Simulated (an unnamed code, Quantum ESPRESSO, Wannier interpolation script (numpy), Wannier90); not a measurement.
# Spin Hall response of 1T WTe2 monolayer, part 2 of 2

How well does 1T WTe2 monolayer turn a charge current into a spin current?

Quantum ESPRESSO and Wannier90; PBE, plane waves, spinors with spin–orbit coupling; Wannier interpolation.

So far. Step 4 (SCF on spinors): The run, held to time reversal, converged; its Fermi energy lies at 3.66 eV on this program's zero.

**8. Wannier90**

Level of this step: PBE plane-wave DFT on spinors with spin-orbit coupling, PseudoDojo norm-conserving fully relativistic potentials; Wannier functions (Wannier90).

The subspace is chosen for smoothness across the zone with the frozen states kept; with no localisation steps the functions are the projections of the trial orbitals on that subspace.

File w.win:

```
num_wann = 28
num_bands = 94
exclude_bands = 1-28
dis_win_max = 22.13
dis_froz_max = 6.81
dis_num_iter = 100
dis_conv_tol = 1e-7
dis_mix_ratio = 0.8
num_iter = 0
conv_tol = 1e-6
conv_window = 4
num_print_cycles = 50
guiding_centres = true
spinors = true
spn_formatted = true
write_u_matrices = true
begin projections
f=-0.000000,-0.000000,0.500000:s;d
f=0.333333,0.666667,0.613054:s;p
f=0.666667,0.333333,0.386946:s;p
end projections
begin unit_cell_cart
ang
 3.51440397 0.00000000 -0.00000000
 -1.75720199 3.04356312 0.00000000
 -0.00000000 0.00000000 16.46000000
end unit_cell_cart
begin atoms_frac
W -0.00000000 -0.00000000 0.50000000
Te 0.33333333 0.66666667 0.61305432
Te 0.66666667 0.33333333 0.38694568
end atoms_frac
mp_grid = 5 5 1
begin kpoints
 0.0000000000 0.0000000000 0.0000000000
 0.0000000000 0.2000000000 0.0000000000
 0.0000000000 0.4000000000 0.0000000000
 ... (the rest of the uniform mesh)
end kpoints
```

Command:

```sh
> OMP_NUM_THREADS=1 mpirun -n 4 wannier90.x w > wannier90.out
```

Output:

```text
[excerpt: banners, tables of k-points and intermediate centres left out]
                                    SYSTEM
                                    ------
                              Lattice Vectors (Ang)
                    a_1     3.514404   0.000000  -0.000000
                    a_2    -1.757202   3.043563   0.000000
                    a_3    -0.000000   0.000000  16.460000
                   Unit Cell Volume:     176.06127  (Ang^3)
                        Reciprocal-Space Vectors (Ang^-1)
                    b_1     1.787838   1.032209   0.000000
                    b_2    -0.000000   2.064418  -0.000000
                    b_3     0.000000   0.000000   0.381725
 *----------------------------------------------------------------------------*
 |   Site       Fractional Coordinate          Cartesian Coordinate (Ang)     |
 +----------------------------------------------------------------------------+
 | w    1   0.00000   0.00000   0.50000   |    0.00000   0.00000   8.23000    |
 | te   1   0.33333   0.66667   0.61305   |   -0.00000   2.02904  10.09087    |
 | te   2   0.66667   0.33333   0.38695   |    1.75720   1.01452   6.36913    |
 *----------------------------------------------------------------------------*
                                ------------
[... cut ...]
  WF centre and spread   10  ( -0.000000, -0.000000,  8.230000 )     1.86277325
  WF centre and spread   11  ( -0.000000, -0.000000,  8.230000 )     1.86277177
  WF centre and spread   12  (  0.000000, -0.000000,  8.230000 )     1.86277177
  WF centre and spread   13  ( -0.000016,  2.029051, 10.072719 )     1.64117337
  WF centre and spread   14  ( -0.000016,  2.029051, 10.072719 )     1.64117336
  WF centre and spread   15  ( -0.000001,  2.029043, 10.106964 )     3.01520661
  WF centre and spread   16  ( -0.000001,  2.029043, 10.106964 )     3.01520658
  WF centre and spread   17  (  0.000017,  2.016493, 10.130894 )     2.45984624
  WF centre and spread   18  (  0.000017,  2.016493, 10.130894 )     2.45984620
  WF centre and spread   19  ( -0.000000,  2.042061, 10.130891 )     2.45986263
  WF centre and spread   20  ( -0.000000,  2.042061, 10.130891 )     2.45986261
  WF centre and spread   21  (  1.757218,  1.014512,  6.387281 )     1.64117335
  WF centre and spread   22  (  1.757218,  1.014512,  6.387281 )     1.64117336
  WF centre and spread   23  (  1.757203,  1.014521,  6.353036 )     3.01520655
  WF centre and spread   24  (  1.757203,  1.014521,  6.353036 )     3.01520659
  WF centre and spread   25  (  1.757185,  1.027070,  6.329106 )     2.45984618
  WF centre and spread   26  (  1.757185,  1.027070,  6.329106 )     2.45984621
  WF centre and spread   27  (  1.757202,  1.001502,  6.329109 )     2.45986259
  WF centre and spread   28  (  1.757202,  1.001502,  6.329109 )     2.45986262
  Sum of centres and spreads ( 14.057616, 24.348505,230.440000 )    65.61630614
         Spreads (Ang^2)       Omega I      =    48.507525757
        ================       Omega D      =     0.098307086
                               Omega OD     =    17.010473324
    Final Spread (Ang^2)       Omega Total  =    65.616306168
 Writing checkpoint file w.chk... done
 *---------------------------------------------------------------------------*
 |                               PLOTTING                                    |
 *---------------------------------------------------------------------------*
 *===========================================================================*
 *===========================================================================*
 All done: wannier90 exiting
```

Wannier90's subspace iteration was stopped at its cap, which is common practice; the check of the interpolation is the first test of the model.

This step gave:

```yaml
gauge_invariant_spread: 48.51 Å²
diagonal_spread: 0.09831 Å²
off_diagonal_spread: 17.01 Å²
total_spread: 65.62 Å²
```

**9. Check of the interpolation**

Before any sum the model is held against the path.

File w.win:

```
(the same file with)
geninterp = true
```

Command:

```sh
> OMP_NUM_THREADS=1 postw90.x w > geninterp.out
```

Output:

```text
[excerpt: banners, tables of k-points and intermediate centres left out]
                                    SYSTEM
                                    ------
                              Lattice Vectors (Ang)
                    a_1     3.514404   0.000000  -0.000000
                    a_2    -1.757202   3.043563   0.000000
                    a_3    -0.000000   0.000000  16.460000
                   Unit Cell Volume:     176.06127  (Ang^3)
                        Reciprocal-Space Vectors (Ang^-1)
                    b_1     1.787838   1.032209   0.000000
                    b_2    -0.000000   2.064418  -0.000000
                    b_3     0.000000   0.000000   0.381725
 *----------------------------------------------------------------------------*
 |   Site       Fractional Coordinate          Cartesian Coordinate (Ang)     |
 +----------------------------------------------------------------------------+
 | w    1   0.00000   0.00000   0.50000   |    0.00000   0.00000   8.23000    |
 | te   1   0.33333   0.66667   0.61305   |   -0.00000   2.02904  10.09087    |
 | te   2   0.66667   0.33333   0.38695   |    1.75720   1.01452   6.36913    |
 *----------------------------------------------------------------------------*
 *-------------------------------- POSTW90 -----------------------------------*
 |  Number of Wannier Functions               :                28             |
 |  Number of electrons per state             :                 1             |
 |  Scissor shift applied to conduction bands :             0.000             |
 |  Number of valence bands                   :       not defined             |
 |  Fermi energy (eV)                         :             0.000             |
 |  Output verbosity (1=low, 5=high)          :                 1             |
[... cut ...]
 *----------------------------------------------------------------------------*
 *----------------------------------------------------------------------------*
 *------------------------Generic Band Interpolation--------------------------*
 |  Compute Properties at given k-points      :                 T             |
 |  Calculate band gradients                  :                 F             |
 |  Write data into a single file             :                 T             |
 *----------------------------------------------------------------------------*
 *---------------------------------- K-MESH ----------------------------------*
 +----------------------------------------------------------------------------+
 |                    Distance to Nearest-Neighbour Shells                    |
 |                    ------------------------------------                    |
 |          Shell             Distance (Ang^-1)          Multiplicity         |
 |          -----             -----------------          ------------         |
 +----------------------------------------------------------------------------+
 | The b-vectors are chosen automatically                                     |
 | The following shells are used:                       1,  2                 |
 +----------------------------------------------------------------------------+
 |                        Shell   # Nearest-Neighbours                        |
 |                        -----   --------------------                        |
 |                          1               2                                 |
 |                          2               6                                 |
 +----------------------------------------------------------------------------+
 | Completeness relation is fully satisfied [Eq. (B1), PRB 56, 12847 (1997)]  |
 +----------------------------------------------------------------------------+
 |                  b_k Vectors (Ang^-1) and Weights (Ang^2)                  |
 |                  ----------------------------------------                  |
 |            No.         b_k(x)      b_k(y)      b_k(z)        w_b           |
 |            ---        --------------------------------     --------        |
 +----------------------------------------------------------------------------+
 |                           b_k Directions (Ang^-1)                          |
 |                           -----------------------                          |
 |            No.           x           y           z                         |
 |            ---        --------------------------------                     |
 +----------------------------------------------------------------------------+
 Reading restart information from file w.chk :
 written on   at 00:32:14 ... done
 *---------------------------------------------------------------------------*
 |                      Generic Band Interpolation routines                  |
 *---------------------------------------------------------------------------*
 |                                All done.                                  |
 *---------------------------------------------------------------------------*
 *===========================================================================*
 *===========================================================================*
 All done: postw90 exiting
```

Wannier model against the run's bands. The electronic bands at the labelled points (eV, zero at the Fermi level; # counts the bands kept):

```
  point    #11    #12    #13    #14   #15   #16   #17   #18
      Γ  -0.69  -0.69  -0.69  -0.69  0.65  0.65  1.47  1.47
halfway  -1.61  -1.61  -1.29  -1.29  0.39  0.39  1.14  1.14
      M  -2.06  -2.06  -0.96  -0.96  0.81  0.81  1.14  1.14
halfway  -2.84  -2.84  -0.75  -0.75  0.77  0.77  1.14  1.14
      K  -3.42  -3.42   0.09   0.09  0.23  0.23  0.70  0.70
halfway  -1.96  -1.96  -0.81  -0.81  0.03  0.03  1.03  1.03
      Γ  -0.69  -0.69  -0.69  -0.69  0.65  0.65  1.47  1.47
```

The same for DFT:

```
point    #11    #12    #13    #14   #15   #16   #17   #18
    Γ  -0.69  -0.69  -0.69  -0.69  0.65  0.65  1.47  1.47
    M  -2.06  -2.06  -0.99  -0.99  0.89  0.89  1.33  1.33
    K  -3.43  -3.43   0.05   0.05  0.19  0.19  0.63  0.63
    Γ  -0.69  -0.69  -0.69  -0.69  0.65  0.65  1.47  1.47
```

Read from the output:

```yaml
miss_along_the_path_near_the_fermi_energy_r_m_s: 0.0585 eV
miss_along_the_path_near_the_fermi_energy_largest: 0.1943 eV
```

**10. Berry-phase sums**

Now the model is summed over the zone. Several meshes show the convergence; the finer ones use the symmetry of the state to skip equivalent points.

A script takes Wannier90's subspace and gauge as they are, with no iterations of its own, and reads the exact spin matrices. Pairs of states closer than 0.02 eV are damped in the spin and orbital sums (the key broadening serves the optics alone). Meshes are rounded to multiples of the Wannier mesh, and the results are averaged over the point group, which imposes its zeros and equalities. The cell holds 16.5 Å along the normal, vacuum included. Logs give S/cm of that cell; tables and results give the sheet's conductance, and components with a current or field along the normal have no meaning.

File berry.in:

```
seed = w
model = wannier90
reduce_mesh = true
fermi_energy = 3.66687
temperature = 100
threads = 4
meshes = 55 55 1  115 115 1  170 170 1
outer_window = -10.31 22.13
frozen_window = -10.31 6.81
broadening = 0.05
```

Command:

```sh
> python berry.py berry.in
```

Output:

```text
Wannier interpolation of Berry-phase quantities

 bands 94, functions 28, k-points 25 (5 5 1), neighbours 8
 states in the outer window: 82 to 92; frozen: 24 to 26
 subspace: Omega_I = 48.5075 A^2 [...]; least singular value of the projections 1.30e-01; [...]; share on the trial orbitals 0.9153
 total spread 65.6163 A^2
   n      centre (A)                     spread (A^2)
   1    0.0000    0.0000    8.2300     3.7773
   2    0.0000    0.0000    8.2300     3.7773
   3    0.0000    0.0000    8.2300     2.0423
   4    0.0000    0.0000    8.2300     2.0423
   5    0.0000    0.0000    8.2300     2.0554
   6    0.0000    0.0000    8.2300     2.0554
[...]
sums are averaged over 24 operations of the point group (12 with time reversal)
 model ready after 1 s

 anomalous Hall conductivity at the Fermi level (S/cm)
   mesh            T = 0: yz          zx          xy    |  T: yz          zx          xy       seconds   points summed
   55   55    1          0.0         0.0         0.0  |         0.0         0.0         0.0       1.4      3025
  115  115    1          0.0         0.0         0.0  |         0.0         0.0         0.0       0.7      1400
  170  170    1          0.0         0.0         0.0  |         0.0         0.0         0.0       1.3      2850
 mesh 55 55 1: spin Hall z:xy x:yz y:zx    -407.0     -11.2      21.8; orbital    -702.6     150.9    1403.7; Nernst   0.000   0.000   0.000
 mesh 115 115 1: spin Hall z:xy x:yz y:zx    -406.8     -11.3      21.7; orbital    -703.5     150.7    1404.3; Nernst   0.000   0.000   0.000
 mesh 170 170 1: spin Hall z:xy x:yz y:zx    -406.7     -11.3      21.7; orbital    -703.8     150.8    1404.8; Nernst   0.000   0.000   0.000
 largest part removed by the averaging on the shifted mesh 55 55 1 (noise of model and mesh): ahc 0, shc 0, ohc 1

 at the Fermi level, T = 100 K: states below 17.994, density of states 1.089 /eV a cell
[...]
plasma energies xx yy zz (eV):    0.973    0.973    0.000
[...]
spin Hall conductivity ((hbar/e) S/cm); rows current, columns field
   x       -53.3        0.0        0.0
             0.0       53.3      -11.3
             0.0      -21.7        0.0
   y         0.0       53.3       11.3
            53.3        0.0        0.0
            21.7        0.0        0.0
   z         0.0     -406.7        0.0
           406.7        0.0        0.0
             0.0        0.0        0.0
 orbital (atom-centred) Hall conductivity ((hbar/e) S/cm); rows current, columns field
   x        70.7        0.0        0.0
             0.0      -70.7      150.8
             0.0    -1404.8        0.0
   y         0.0      -70.7     -150.8
           -70.7        0.0        0.0
          1404.8        0.0        0.0
   z         0.0     -703.8        0.0
           703.8        0.0        0.0
             0.0        0.0        0.0
[...]
done after 4 s
```

Run time: 4.8 s. Hardware: 4 threads; peak memory 0.19 GiB; 14 s of CPU time.

The model misses the run's bands near the Fermi energy by more than 50 meV r.m.s. or 400 meV, so its sums are not taken as properties.

This step gave:

```
least singular value of the projections            : 0.1304
miss along the path near the Fermi energy, r.m.s.  : 0.0585 eV
miss along the path near the Fermi energy, largest : 0.1943 eV
```

**11. Summary of results**

```
Hall conductivities : none obtained
```

In words: No Hall value is taken from this chain: the model missed its limits, as told above.

[Logs and program files are shortened in this print: banners, set-up blocks, solver, clock and traceback lines can be left out without a mark of their own.]

[Logs are printed without paths, hosts, clocks, repeated set-up lines and the standing remarks that a program may print on its own settings, such as how far it seeks lower states.]

[Hosts, paths, dates, database ids (printed as entryN), source tags and the programs' standing remarks are cut or masked in the printed files.]

[Where a cell is said to come from a database of computed structures, the database is the Materials Project.]

[Lattice constants of own cells that a recipe calls measured were typed without a cited source.]

[This study's Quantum ESPRESSO runs used version 7.5.]
